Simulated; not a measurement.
## Bands, cutoff and cost in G0W0 for Ge4H (hydrogen-terminated (111) film, 8 layers)

Aim: see how the G0W0 gap of Ge4H (hydrogen-terminated (111) film, 8 layers) on PBEsol moves with empty bands and screening cutoff, and what each rung costs.

Program: an electronic-structure code. Level of theory: G0W0 on PBEsol, plane waves, PAW; PAW set soft_1. Results are calculated unless marked as measured.

### Step 1. The starting structure

The cell holds 10 atoms: 8 Ge and 2 H. Its edges and angles: a = 3.921 Å, b = 3.921 Å, c = 50.700 Å, α = 90.0°, β = 90.0°, γ = 120.0°. It derives from Ge. Vacuum lies along c.

The structure was relaxed with PBEsol (ions only). The runs that relaxed it are not among those shown. The Coulomb interaction is cut off across the vacuum.

### Step 2. 402 empty bands, screening to 41 eV

G0W0 replaces the xc potential by the self-energy, built once from these orbitals. Only a window of levels is corrected, while the sums run over the empty bands that the input names. This step takes PAW set soft_1 files.

Contents of input.yaml:

```yaml
crystal:
  lattice:
    - [3.9207939646, 0.0, 0.0]
    - [-1.9603969823, 3.3955071763, 0.0]
    - [0.0, 0.0, 50.7]
  atoms:
    - { symbol: Ge, position: [0.3333333333, 0.6666666667, 0.3950028692] }
    - { symbol: Ge, position: [0.0, 0.0, 0.411069257] }
    - { symbol: Ge, position: [0.0, 0.0, 0.4591518505] }
    - { symbol: Ge, position: [0.6666666667, 0.3333333333, 0.4758908543] }
    - { symbol: Ge, position: [0.6666666667, 0.3333333333, 0.5241091457] }
    - { symbol: Ge, position: [0.3333333333, 0.6666666667, 0.5408481495] }
    - { symbol: Ge, position: [0.3333333333, 0.6666666667, 0.588930743] }
    - { symbol: Ge, position: [0.0, 0.0, 0.6049971308] }
    - { symbol: H, position: [0.3333333333, 0.6666666667, 0.3644108901] }
    - { symbol: H, position: [0.0, 0.0, 0.6355891099] }
  periodic: [true, true, false]
kpoints:
  mp_grid: { grid: [6, 6, 1] }
hamiltonian:
  xc: pbesol
  pseudopotentials: { kind: paw, paw: { folder: soft_1 }, xc_functional: pbe }
scf:
  occupations: { method: fixed }
gw:
  n_empty_bands: 402
  ecut_chi: 41
  qp_bands: [v3, c3]
  qp_kpoints: band_edges
  screening: { model: contour_deformation }
```

Started as:

```console
$ dft run input.yaml --threads 3 --pin off --max-ram 92160MiB --backend cuda --events-out ev --progress --plain --runs-dir out --devices 1 --max-vram 13GiB
```

Numbers of over 12 decimals in the logs are rounded to 6 here.

Output:

```text
GPUs: using 1 of 1 available (devices: 1).
Engine: dft, x86_64-unknown-linux-gnu
Pseudopotentials: kind: paw
Pseudopotential: Ge, paw, valence charge 14, recommended cutoff 420 eV (normal), soft_1/Ge.paw
Pseudopotential: H, paw, valence charge 1, recommended cutoff 420 eV (normal), soft_1/H.paw
Functional definition: PBEsol
  exchange = pbesol_x
  correlation = pbesol_c
device memory: the entry about to start is reckoned to put 5.3 GiB on a device that reports 33.6 GiB free (of which the cap on the GPU budget leaves the run 13.0 GiB)
GPU FFT provider: cuFFT
GPU libraries: cuBLAS 13.8.2, cuFFT 12.4.0, cuSOLVER 12.3.4
Crystal: 10 atoms, lattice volume = 674.973 Å³
Basis set: ecut = 420 eV, 13369 PW (Γ)
Bands: 69, of which v1, the nominal top of the filled ones, is band 57 counted from 1 (56 counted from 0)
Symmetry: 12 space group operations
Space group: P-3m1 (ITA 164), of the structure as read, at distance tolerance 8.8e-5 Å
k-points: 7 of 36
Non-local potential: Ge, projectors of the file, l = 0: 2, l = 1: 2, l = 2: 3, l = 3: 1
Non-local potential: H, projectors of the file, l = 0: 2, l = 1: 1
PAW form: soft (Blöchl's): semilocal exchange-correlation on the pseudo side does not see the compensation charge
PAW frozen core: Ge, regenerated for the run's functional, and the local potential with it (the file was generated under x = pbe(κ = 0.804, μ = 0.219515), c = pbe(β = 0.066725))
PAW one-centre angular grid: Ge, 590 points (default); XC on 64 Gauss nodes
PAW one-centre angular grid: H, 110 points (default); XC on 64 Gauss nodes
Initial density: superposition of atomic densities (neutral atoms: chi_scale 0, normalization atom)
Initial wavefunctions: pseudopotential atomic-orbital guess
GPU buffer pool allocated for 262440 grid points (all kernels)
GPU transforms: local potential and band sums: pruned to the plane-wave sphere, on 25×27×360
Functional: x = pbesol(κ = 0.804, μ = 0.123457), c = pbesol(β = 0.046)
iter 1 solved again at ethr=2.79e-3 eV; its pass at ethr=3.10e-3 eV (dr2=3.17e0 eV) is discarded
SCF iter   1: F=—  HF=-34059.301412 eV  |F-HF|=—  |Δ(HF+E_count)|=         —  Δρ=2.37e-2  dr2=3.16e0  ethr=2.79e-3  ⟨swp⟩=1.1  Hψ=2248  notcnv=0  defer=57
preconditioner: auto → Resta (q_TF=auto, 2.028 Å⁻¹)  ε∞=1.5  [insulator: Δε(μ)=0.748 eV  Ē_g=22.324 eV  n_scr=110 (ndim 8)  ℏωp=15.3 eV  f_vac=0.694  ε∞_Penn≈1.5  vacuum switching on, ρ_ref=3.6e-2 e/Å³]
SCF iter   2: F=—  HF=-34058.687528 eV  |F-HF|=—  |Δ(HF+E_count)|=   6.14e-1  Δρ=1.12e-2  dr2=6.70e-1  ethr=2.77e-3  ⟨swp⟩=2.0  Hψ=552  notcnv=0  defer=67
SCF iter   3: F=—  HF=-34058.575899 eV  |F-HF|=—  |Δ(HF+E_count)|=   1.12e-1  Δρ=1.66e-3  dr2=1.85e-1  ethr=5.87e-4  ⟨swp⟩=3.6  Hψ=664  notcnv=0  defer=69
SCF iter   4: F=—  HF=-34058.554704 eV  |F-HF|=—  |Δ(HF+E_count)|=   2.12e-2  Δρ=1.04e-3  dr2=2.77e-2  ethr=1.62e-4  ⟨swp⟩=3.6  Hψ=724  notcnv=0  defer=68
SCF iter   5: F=—  HF=-34058.552543 eV  |F-HF|=—  |Δ(HF+E_count)|=   2.16e-3  Δρ=4.01e-4  dr2=1.16e-3  ethr=2.43e-5  ⟨swp⟩=3.9  Hψ=620  notcnv=0  defer=69
SCF iter   6: F=—  HF=-34058.552572 eV  |F-HF|=—  |Δ(HF+E_count)|=   2.86e-5  Δρ=1.31e-4  dr2=1.72e-4  ethr=1.02e-6  ⟨swp⟩=3.3  Hψ=908  notcnv=0  defer=69
SCF iter   7: F=—  HF=-34058.552577 eV  |F-HF|=—  |Δ(HF+E_count)|=   5.53e-6  Δρ=3.62e-5  dr2=5.92e-6  ethr=1.51e-7  ⟨swp⟩=2.4  Hψ=587  notcnv=0  defer=69
SCF iter   8: F=—  HF=-34058.552581 eV  |F-HF|=—  |Δ(HF+E_count)|=   3.77e-6  Δρ=9.27e-6  dr2=5.62e-7  ethr=5.20e-9  ⟨swp⟩=3.6  Hψ=1009  notcnv=0  defer=67
SCF iter   9: F=-34058.552581 eV  HF=-34058.552581 eV  |F-HF|=2.60e-8  |Δ(HF+E_count)|=   2.90e-7  Δρ=2.59e-6  dr2=4.67e-8  ethr=8.77e-11  ⟨swp⟩=18.3  Hψ=2533  notcnv=0
SCF 1 converged in 9 iterations: F = -34058.552581 eV  dr2 = 4.67e-8
  greatest PAW one-centre occupation: 0.998 electrons in one spin orbital (limit 2), on the Ge atom at site 7 (counted from 0), in its partial waves of l = 2
device memory: the entry about to start is reckoned to put 6.2 GiB (of the 6.4 GiB reckoned in all, the device holds 0.2 GiB already) on a device that reports 33.4 GiB free (of which the cap on the GPU budget leaves the run 12.9 GiB)
NSCF: frozen V_eff on 7 k-points
the band table was solved once the SCF had ended and its energy, with any forces and stress, was formed, with the checks that follow a solve (2282 applications of the Hamiltonian). They found nothing against the state; the energy, forces and stress were not computed again (output.eigenvalues in the input reference)
device memory: the entry about to start is reckoned to put 7.0 GiB on a device that reports 33.6 GiB free (of which the cap on the GPU budget leaves the run 13.0 GiB)
NSCF: frozen V_eff on 7 k-points
G₀W₀ screening: q 1/7
[... further progress lines ...]
SCF converged after 9 iterations
Free energy (F): -34058.552581 eV
Harris-Foulkes:  -34058.552581 eV  (|F-HF|=2.60e-8)
Internal energy: -34058.552581 eV  (E = F + TS)
E sigma→0 (E₀):  -34058.552581 eV
Fermi energy:    -4.119105 eV
--- Per-component energies (eV) ---
  E_band       = -2634.103423
  E_kinetic    = 772.542879
  E_local      = -751427.577676  (includes V_loc(G=0)·N_el)
  E_nonlocal   = 1761.317261
  E_hartree    = 374574.036120
  E_xc         = -586.614453
  E_vxc        = -544.659170  (∫ρ·V_xc dr)
  E_paw        = -15785.263221  (= ΣΔE_a)
  E_vpaw       = -2343.793356  (= ΣTr[D̂ρ^β])
  E_aug_tail   = -0.001689  (compensation charges beyond the density's cutoff)
  E_ewald      = 356625.664694
  E_core_change = 7.343502  (= ΣΔE_core)
  E_smearing   = -0.000000  (= −TS)
  E_closure    = -0.000000  (closes the sum)
  Σ components = -34058.552581   (vs F -34058.552581, Δ=0.00e0)
--- Band table (eV; the first three rows and the last of 7) ---
  k-point 0: bands = [... 53 lower, -4.5386, -4.5386, -4.1191, -4.1191, -3.4469, -3.2445, -3.1350, -2.9040, ... 8 higher]
  k-point 1: bands = [... 53 lower, -5.5630, -5.3642, -5.0761, -4.6163, -2.5340, -2.3097, -2.1549, -1.9504, ... 8 higher]
  k-point 2: bands = [... 53 lower, -6.3612, -5.9264, -5.8512, -5.3734, -3.1928, -3.0393, -2.7184, -2.3386, ... 8 higher]
  k-point 6: bands = [... 53 lower, -7.8457, -6.8095, -6.8095, -6.7905, -2.2960, -2.1749, -2.1749, -0.7551, ... 8 higher]
  ° read free of the cell's end (the report's vacuum.weakly_bound_levels)
--- G₀W₀: contour deformation, 7 samples at zero and on the imaginary axis and 2 off it, 36 q-points, 402 empty bands' worth ---
  eigenvalues of the whole cell's RPA ε∞ on this k-mesh (on a slab, of 1 + 4πα/V) = 1.2562, 8.8092, 8.8092; static W/v taken at q = 0 is 0.274013
  bands read: the sum over 459 bands ends inside a degenerate multiplet in 1 slot, whose members it reads at an even weight; the widest, k=6: bands 459 to 460 (counted from 1) at 1/2 each
  gw.qp_kpoints: band_edges: 5 of 7 stored k-points solved, in 1 pass; an edge of the gap read off the rows below is read off those points alone
    valence top: of the k-points left out ik 4 came nearest to being solved in a further pass, in band 57 (counted from 1, as in the quasiparticle table): it holds the edge there only if its correction is more favourable than any solved in that band by at least 1.282 eV; those differ by 0.172 eV
    conduction bottom: of the k-points left out ik 5 came nearest to being solved in a further pass, in band 58 (counted from 1, as in the quasiparticle table): it holds the edge there only if its correction is more favourable than any solved in that band by at least 0.558 eV; those differ by 0.303 eV
  `?` marks the rows in doubt; gw_qp.tsv's column doubts and the gw_qp event give each row's grounds
    ik  band        ε_KS         Σx   Σc(E_QP)       V_xc       Z   E_QP_lin       E_QP  E_QP is
     0    55     -4.5386   -15.4960     1.2109   -14.3304  0.7393    -4.4933    -4.4932  root
     0    56     -4.1191   -15.5673     1.0598   -14.6054  0.7463    -4.0215    -4.0212  root
     0    57     -4.1191   -15.5673     1.0598   -14.6054  0.7463    -4.0215    -4.0212  root
     0    58     -3.4469   -10.2603    -3.2465   -14.2329  0.7494    -2.6959    -2.7208  root
     0    59     -3.2445   -10.5111    -3.2483   -14.5457  0.7464    -2.4077    -2.4581  root
     0    60     -3.1350   -11.4534    -3.2180   -15.5591  0.7482    -2.1796    -2.2473  root ?
     1    55     -5.3642   -14.9367     1.3502   -13.5846  0.7385    -5.3660    -5.3660  root
     1    56     -5.0761   -15.3343     1.3684   -13.9712  0.7342    -5.0707    -5.0707  root
     1    57     -4.6163   -15.4197     1.1956   -14.2886  0.7428    -4.5518    -4.5516  root
     1    58     -2.5340    -9.7601    -3.3369   -13.8046  0.7454    -1.7916    -1.8264  root
     1    59     -2.3097    -8.1374    -3.4714   -12.0699  0.7433    -1.8368    -1.8487  root
     1    60     -2.1549    -8.8275    -3.5612   -12.9544  0.7414    -1.5678    -1.5892  root
     2    55     -5.9264   -15.0444     1.5646   -13.4494  0.7327    -5.9568    -5.9567  root
     2    56     -5.8512   -15.2993     1.6862   -13.5613  0.7259    -5.9032    -5.9030  root
     2    57     -5.3734   -15.3695     1.4984   -13.8792  0.7371    -5.3653    -5.3653  root
     2    58     -3.1928    -8.0732    -3.3063   -11.8027  0.7498    -2.7605    -2.7695  root
     2    59     -3.0393    -9.4593    -3.2518   -13.3045  0.7476    -2.4230    -2.4460  root
     2    60     -2.7184    -7.8765    -3.4635   -11.7675  0.7446    -2.2802    -2.2909  root
     3    55     -6.2235   -15.1087     1.7238   -13.3279  0.7292    -6.2807    -6.2805  root
     3    56     -6.1546   -15.3113     1.8168   -13.4235  0.7217    -6.2257    -6.2255  root
     3    57     -5.6742   -15.3778     1.6265   -13.7392  0.7325    -5.6864    -5.6864  root
     3    58     -3.2876    -9.8420    -3.1642   -13.6342  0.7479    -2.6316    -2.6597  root
     3    59     -3.1640    -7.6450    -3.4445   -11.4535  0.7503    -2.7935    -2.8000  root
     3    60     -2.9826    -7.4080    -3.4451   -11.2066  0.7501    -2.6231    -2.6290  root
     6    55     -6.8095   -14.9407     1.9441   -12.8936  0.7195    -6.9132    -6.9126  root
     6    56     -6.8095   -14.9407     1.9441   -12.8936  0.7195    -6.9132    -6.9126  root
     6    57     -6.7905   -14.8636     1.8872   -12.9022  0.7227    -6.8650    -6.8647  root
     6    58     -2.2960    -7.6805    -3.6288   -11.7592  0.7459    -1.8350    -1.8461  root
     6    59     -2.1749    -7.6343    -3.6398   -11.7238  0.7450    -1.7138    -1.7252  root
     6    60     -2.1749    -7.6343    -3.6398   -11.7238  0.7450    -1.7138    -1.7252  root
```

It took 43 s on 1 × NVIDIA H100 80GB HBM3 (shared by 6 runs) with 3 threads of AMD EPYC 7R13 (Zen 3), shared host; peak memory 2.4 GiB.

This step gave:

```yaml
bands_summed: 459
plane_waves_in_the_screening_matrix: 377
q_points_in_the_mesh: 36
g0w0_gap_on_the_mesh: 1.221 eV
k_of_the_valence_top: 0, 0, 0
k_of_the_conduction_bottom: 0, -0.5, 0
starting_gap_on_the_mesh: 0.6722 eV
z_at_the_valence_top: 0.7463
z_at_the_conduction_bottom: 0.7503
least_direct_g0w0_gap_on_the_computed_points: 1.300 eV
```

The gap on the mesh goes from 0.67 eV to 1.22 eV, a correction of +0.55 eV, though a band edge has moved to another state.

### Step 3. 995 empty bands, screening to 75 eV

Bands and screening cutoff are moved together, since each hides the error of the other.

input.yaml, as its differences from that of step 2:

```diff
@@ -24,5 +24,6 @@
   occupations: { method: fixed }
+  convergence: { dr2_threshold: 1.0e-10 }
 gw:
-  n_empty_bands: 402
-  ecut_chi: 41
+  n_empty_bands: 995
+  ecut_chi: 75.0
   qp_bands: [v3, c3]
```

Output:

```text
GPUs: using 1 of 1 available (devices: 1).
[...]
GPU FFT provider: cuFFT
GPU libraries: cuBLAS 13.8.2, cuFFT 12.4.0, cuSOLVER 12.3.4
Crystal: 10 atoms, lattice volume = 674.973 Å³
Basis set: ecut = 420 eV, 13369 PW (Γ)
Bands: 69, of which v1, the nominal top of the filled ones, is band 57 counted from 1 (56 counted from 0)
[... 1 set-up line left out ...]
[...]
k-points: 7 of 36
[...]
GPU buffer pool allocated for 262440 grid points (all kernels)
[...]
SCF iter  12: F=-34058.552581 eV  HF=-34058.552581 eV  |F-HF|=8.73e-10  |Δ(HF+E_count)|=  1.53e-10  Δρ=4.13e-8  dr2=8.28e-12  ethr=1.00e-12  ⟨swp⟩=17.7  Hψ=2383  notcnv=0
SCF 1 converged in 12 iterations: F = -34058.552581 eV  dr2 = 8.28e-12
[...]
NSCF: frozen V_eff on 7 k-points
[...]
G₀W₀ screening: q 1/7
[... further progress lines ...]
SCF converged after 12 iterations
Free energy (F): -34058.552581 eV
[...]
Internal energy: -34058.552581 eV  (E = F + TS)
E sigma→0 (E₀):  -34058.552581 eV
Fermi energy:    -4.119014 eV
[...]
--- Band table (eV; the first three rows and the last of 7) ---
  k-point 0: bands = [... 53 lower, -4.5385, -4.5385, -4.1190, -4.1190, -3.4468, -3.2443, -3.1349, -2.9039, ... 8 higher]
  k-point 1: bands = [... 53 lower, -5.5629, -5.3641, -5.0760, -4.6162, -2.5339, -2.3096, -2.1548, -1.9503, ... 8 higher]
  k-point 2: bands = [... 53 lower, -6.3611, -5.9263, -5.8511, -5.3733, -3.1927, -3.0392, -2.7183, -2.3385, ... 8 higher]
  k-point 6: bands = [... 53 lower, -7.8456, -6.8094, -6.8094, -6.7904, -2.2959, -2.1748, -2.1748, -0.7550, ... 8 higher]
  ° read free of the cell's end (the report's vacuum.weakly_bound_levels)
[...]
0    55     -4.5385   -15.4960     0.8712   -14.3305  0.7352    -4.8370    -4.8328  root
     0    56     -4.1190   -15.5673     0.7058   -14.6054  0.7419    -4.3779    -4.3751  root
     0    57     -4.1190   -15.5673     0.7058   -14.6054  0.7419    -4.3779    -4.3751  root
     0    58     -3.4468   -10.2603    -3.5131   -14.2329  0.7472    -2.9756    -2.9873  root
     0    59     -3.2443   -10.5110    -3.5108   -14.5456  0.7441    -2.7038    -2.7205  root
     0    60     -3.1349   -11.4534    -3.5197   -15.5591  0.7447    -2.5263    -2.5490  root
     1    55     -5.3641   -14.9367     1.0455   -13.5846  0.7341    -5.6749    -5.6706  root
     1    56     -5.0760   -15.3342     1.0459   -13.9712  0.7305    -5.3982    -5.3931  root
[...]
6    57     -6.7904   -14.8636     1.6132   -12.9022  0.7201    -7.1448    -7.1385  root
     6    58     -2.2959    -7.6805    -3.8148   -11.7592  0.7447    -2.0288    -2.0320  root
     6    59     -2.1748    -7.6343    -3.8236   -11.7238  0.7432    -1.9056    -1.9090  root
     6    60     -2.1748    -7.6343    -3.8236   -11.7238  0.7432    -1.9056    -1.9090  root
```

The job ended after 1.9 min (1 × NVIDIA H100 80GB HBM3 (shared by 6 runs) with 3 threads; peak memory 4.3 GiB; 3.2 min of CPU time).

Numbers from this step:

- bands summed: 1052
- plane waves in the screening matrix: 989
- q-points in the mesh: 36
- G0W0 gap on the mesh: 1.388 eV
- k of the valence top: 0, 0, 0
- k of the conduction bottom: 0, 0, 0
- starting gap on the mesh: 0.6722 eV
- Z at the valence top: 0.7419
- Z at the conduction bottom: 0.7472
- least direct G0W0 gap on the computed points: 1.388 eV

Against the run with 6×6×1 mesh, 402 empty bands, screening to 41 eV, PAW set soft_1 files, the gap moves by +0.17 eV.

### Step 4. Side by side

Times are wall times on 1 × NVIDIA H100 80GB HBM3 (shared by 6 runs) with 3 threads of AMD EPYC 7R13 (Zen 3), shared host, good to a factor of about two.

```csv
mesh,files,frequency,bands summed,cutoff (eV),start (eV),G0W0 (eV),time,host memory (GiB)
6×6×1,PAW set soft_1,contour deformation,459,41,0.672,1.221,43 s,2.4
6×6×1,PAW set soft_1,contour deformation,1052,75,0.672,1.388,1.9 min,4.3
```

The parts of the quasiparticle energy at the two band edges (eV; QP = start + Σx + Σc − Vxc):

```csv
run,edge,start,Σx,Σc,Vxc,Z,QP
459 bands,valence top,-4.12,-15.57,1.06,-14.61,0.75,-4.02
459 bands,conduction bottom,-3.16,-7.64,-3.44,-11.45,0.75,-2.80
1052 bands,valence top,-4.12,-15.57,0.71,-14.61,0.74,-4.38
1052 bands,conduction bottom,-3.45,-10.26,-3.51,-14.23,0.75,-2.99
```

 Where G0W0 reorders the edges (459 bands), the two states listed lie further apart at the start than the starting gap.

### Step 5. What came out

* 459 bands, 41 eV: 1.221 eV
* 1052 bands, 75 eV: 1.388 eV
* mesh and start: 6×6×1, PBEsol

**Reading.** From 459 to 1052 bands the gap moves by +0.17 eV while the time grows 2.6-fold. The states at the edges change along the series or lie close to crossing, so no limit is drawn from it. In a film the band edges may be surface states, so its gap need not approach the bulk's. At these cutoffs the gaps of films stand short of the band limit, often by tenths of an eV, while the trend with thickness is less touched. The mesh in the plane is coarse for a sheet; gap and any exciton binding can still move on denser ones. The many-body steps are scalar-relativistic: spin-orbit coupling is not in them.

[Paths, hosts, dates, memory and timing lines, banners, echoed tables and standing remarks are left out of the program output.]

[Logs are printed without paths, hosts, clocks, repeated set-up lines and the standing remarks that a program may print on its own settings, such as how far it seeks lower states.]

[Runs of the session that timed out or met a known fault of the program may be left out.]

[Cells called generated may have been cut or substituted from an entry of the Crystallography Open Database or the Materials Project.]

[Hosts, paths, dates, database ids (printed as entryN), source tags and the programs' standing remarks are cut or masked in the printed files.]
